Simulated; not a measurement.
# Tunnelling decay and corrugation (ordered overlayer): Ag(111)-(√3×√3)R30°-Li, fcc site; Rh(110)-(1x2)-N, top site; and others

A simple barrier model says that the current falls as exp(−2κz) with κ = 0.512 √φ (Å⁻¹, φ in eV). How well does that hold over real surfaces, and how fast does atomic contrast fade as the tip draws back?

Set-up. Plane waves with PAW datasets (the program's set soft_2), functional as listed; relaxed slabs, Tersoff-Hamann images of the filled states within the window listed under the Fermi level. κ is fitted to the planar mean between 3 and 5 Å over the top atom; the model's barrier is the work function plus half the window. A setpoint is the mean density at the height named.

What came out:

| surface | functional | work function (eV) | window (eV) | κ, model (Å⁻¹) | κ, fitted (Å⁻¹) | near setpoint (Å): corrugation (Å) | far setpoint (Å): corrugation (Å) |
| --- | --- | --- | --- | --- | --- | --- | --- |
| Ag(111)-(√3×√3)R30°-Li, fcc site | PBEsol | 2.14 | 0.30 | 0.78 | 0.74 | 2.5: 0.190 | 4: 0.062 |
| Co(0001)-(2x1)-Li, hcp site | PBEsol | 2.69 | 0.50 | 0.88 | 0.81 | 2.5: 0.313 | 4: 0.108 |
| Rh(100)-(3x1)-I, hollow site | LDA | 3.96 | 0.30 | 1.04 | 1.21 | 3: 1.203 | 5: 0.793 |
| Mo(110)-(2x2)-Cu, hollow site | PBE | 4.07 | 0.40 | 1.06 | 1.15 | 3: 0.812 | 4.5: 0.495 |
| Mo(100)-(3x1)-Cu, top site | LDA | 4.23 | 0.20 | 1.07 | 1.16 | 2.5: 1.467 | 4: 1.273 |
| Rh(100)-c(2x2)-Sb, hollow site | PBE-D3(BJ) | 4.44 | 0.30 | 1.10 | 1.16 | 3: 0.872 | 5: 0.237 |
| Cu(100)-c(2x2)-Te, hollow site | PBE | 4.44 | 0.20 | 1.09 | 1.20 | 3: 0.469 | 4.5: 0.191 |
| Pd(110)-(1x3)-F, hollow site | r2SCAN | 5.44 | 0.50 | 1.22 | 1.35 | 3: 0.334 | 5: 0.194 |
| Cu(111)-(√3×√3)R30°-P, fcc site | LDA | 5.55 | 0.50 | 1.23 | 1.30 | 3: 0.655 | 5: 0.198 |
| Rh(110)-(1x2)-N, top site | r2SCAN | 5.67 | 0.20 | 1.23 | 1.37 | 3: 0.756 | 5: 0.532 |

**Answer.** The fitted κ is 0.92 to 1.16 times the model's, and larger in 8 of 10. Momentum along the surface adds to κ² and raises it, while a barrier that has not reached its full height this near the surface lowers it. Worked for Ag(111)-(√3×√3)R30°-Li, fcc site: 0.512 × √(2.14 + 0.15) = 0.78 Å⁻¹; with the fitted 0.74 Å⁻¹ the current falls by exp(2 × 0.74) = 4.4 per Å. Where it is still over 0.005 Å at the far setpoint (10 rows), the corrugation falls by a factor of 1.1 to 2.1 per Å.

What the numbers leave out: The model has an s-wave tip and no forces between tip and sample. Semilocal potentials reach the vacuum level too fast, without an image tail. The surfaces are built from prototypes and need not be the stable ones; functionals, windows and heights differ between rows (the narrowest window from 0.2 eV on is taken, and runs with charge in the vacuum are left out), and rows with Cr, Mn, Fe, Co, Ni or Gd rest on one magnetic start or none. The table is a selection: not every member that was run is listed.

Wall times in the study that this comes from, which may hold more runs than are used here, on shared hosts:

| run | level | formula | atoms | k-mesh | cutoff | hardware | wall time |
| --- | --- | --- | --- | --- | --- | --- | --- |
| relaxation of atoms | PBEsol | LiAg12 | 13 | 7×7×1 | 420 eV | 4 threads of Arm Neoverse V2 | 60 s |
| SCF and DOS | PBEsol | LiAg12 | 13 | 18×18×1 | 420 eV | 4 threads of Arm Neoverse V2 | 1.8 min |
| relaxation of atoms | PBEsol, spin-polarised | LiCo8 | 9 | 7×13×1 | 420 eV | 4 threads of AMD EPYC 7R13 (Zen 3) | 13 min |
| SCF and DOS | PBEsol, spin-polarised | LiCo8 | 9 | 18×30×1 | 420 eV | 4 threads of AMD EPYC 7R13 (Zen 3) | 14 min |
| SCF | LDA, spin-polarised | LiCo8 | 9 | 18×30×1 | 420 eV | 4 threads of AMD EPYC 7R13 (Zen 3) | 16 min |
| SCF | r2SCAN, spin-polarised | LiCo8 | 9 | 18×30×1 | 500 eV | 4 threads of AMD EPYC 7R13 (Zen 3) | 29 min |
| relaxation of atoms | LDA | Rh12I | 13 | 4×10×1 | 420 eV | 4 threads of Arm Neoverse N1 | 5.6 min |
| SCF and DOS | LDA | Rh12I | 13 | 8×22×1 | 420 eV | 4 threads of Arm Neoverse N1 | 8.5 min |
| relaxation of atoms | PBE | CuMo16 | 17 | 6×6×1 | 420 eV | 4 threads of Arm Neoverse V1 | 8.1 min |
| SCF and DOS | PBE | CuMo16 | 17 | 12×12×1 | 420 eV | 4 threads of Arm Neoverse V1 | 10 min |
| SCF | r2SCAN | CuMo16 | 17 | 12×12×1 | 500 eV | 4 threads of Arm Neoverse V1 | 8.6 min |
| SCF | RPBE | CuMo16 | 17 | 12×12×1 | 420 eV | 4 threads of Arm Neoverse V1 | 4.8 min |
| relaxation of atoms | LDA | CuMo15 | 16 | 3×9×1 | 420 eV | 4 threads of Arm Neoverse V1 | 5.3 min |
| SCF and DOS | LDA | CuMo15 | 16 | 8×20×1 | 420 eV | 4 threads of Arm Neoverse V1 | 11 min |
| relaxation of atoms | PBE-D3(BJ) | SbRh8 | 9 | 7×7×1 | 420 eV | 4 threads of Intel Xeon Platinum 8488C (Sapphire Rapids) | 28 s |
| SCF and DOS | PBE-D3(BJ) | SbRh8 | 9 | 16×16×1 | 420 eV | 4 threads of Intel Xeon Platinum 8488C (Sapphire Rapids) | 46 s |
| SCF | r2SCAN | SbRh8 | 9 | 16×16×1 | 500 eV | 4 threads of Intel Xeon Platinum 8488C (Sapphire Rapids) | 93 s |
| SCF | LDA | SbRh8 | 9 | 16×16×1 | 420 eV | 4 threads of Intel Xeon Platinum 8488C (Sapphire Rapids) | 41 s |
| relaxation of atoms | PBE | Cu8Te | 9 | 8×8×1 | 420 eV | 4 threads of Intel Xeon Platinum 8375C at 2.90GHz (Ice Lake) | 38 s |
| SCF and DOS | PBE | Cu8Te | 9 | 16×16×1 | 420 eV | 4 threads of Intel Xeon Platinum 8375C at 2.90GHz (Ice Lake) | 47 s |
| relaxation of atoms | r2SCAN | Pd15F | 16 | 3×10×1 | 500 eV | 4 threads of Arm Neoverse N1 | 31 min |
| SCF and DOS | r2SCAN | Pd15F | 16 | 6×22×1 | 600 eV | 4 threads of Arm Neoverse N1 | 34 min |
| relaxation of atoms | LDA | Cu12P | 13 | 7×7×1 | 420 eV | 4 threads of Intel Xeon at 2.60GHz (Ice Lake) | 72 s |
| SCF and DOS | LDA | Cu12P | 13 | 18×18×1 | 420 eV | 4 threads of Intel Xeon at 2.60GHz (Ice Lake) | 76 s |
| relaxation of atoms | r2SCAN | Rh10N | 11 | 4×10×1 | 500 eV | 4 threads of Intel Xeon Platinum 8223CL at 3.00GHz (Skylake/Cascade Lake) | 4.8 min |
| SCF and DOS | r2SCAN | Rh10N | 11 | 8×22×1 | 500 eV | 4 threads of Intel Xeon Platinum 8223CL at 3.00GHz (Skylake/Cascade Lake) | 4.7 min |
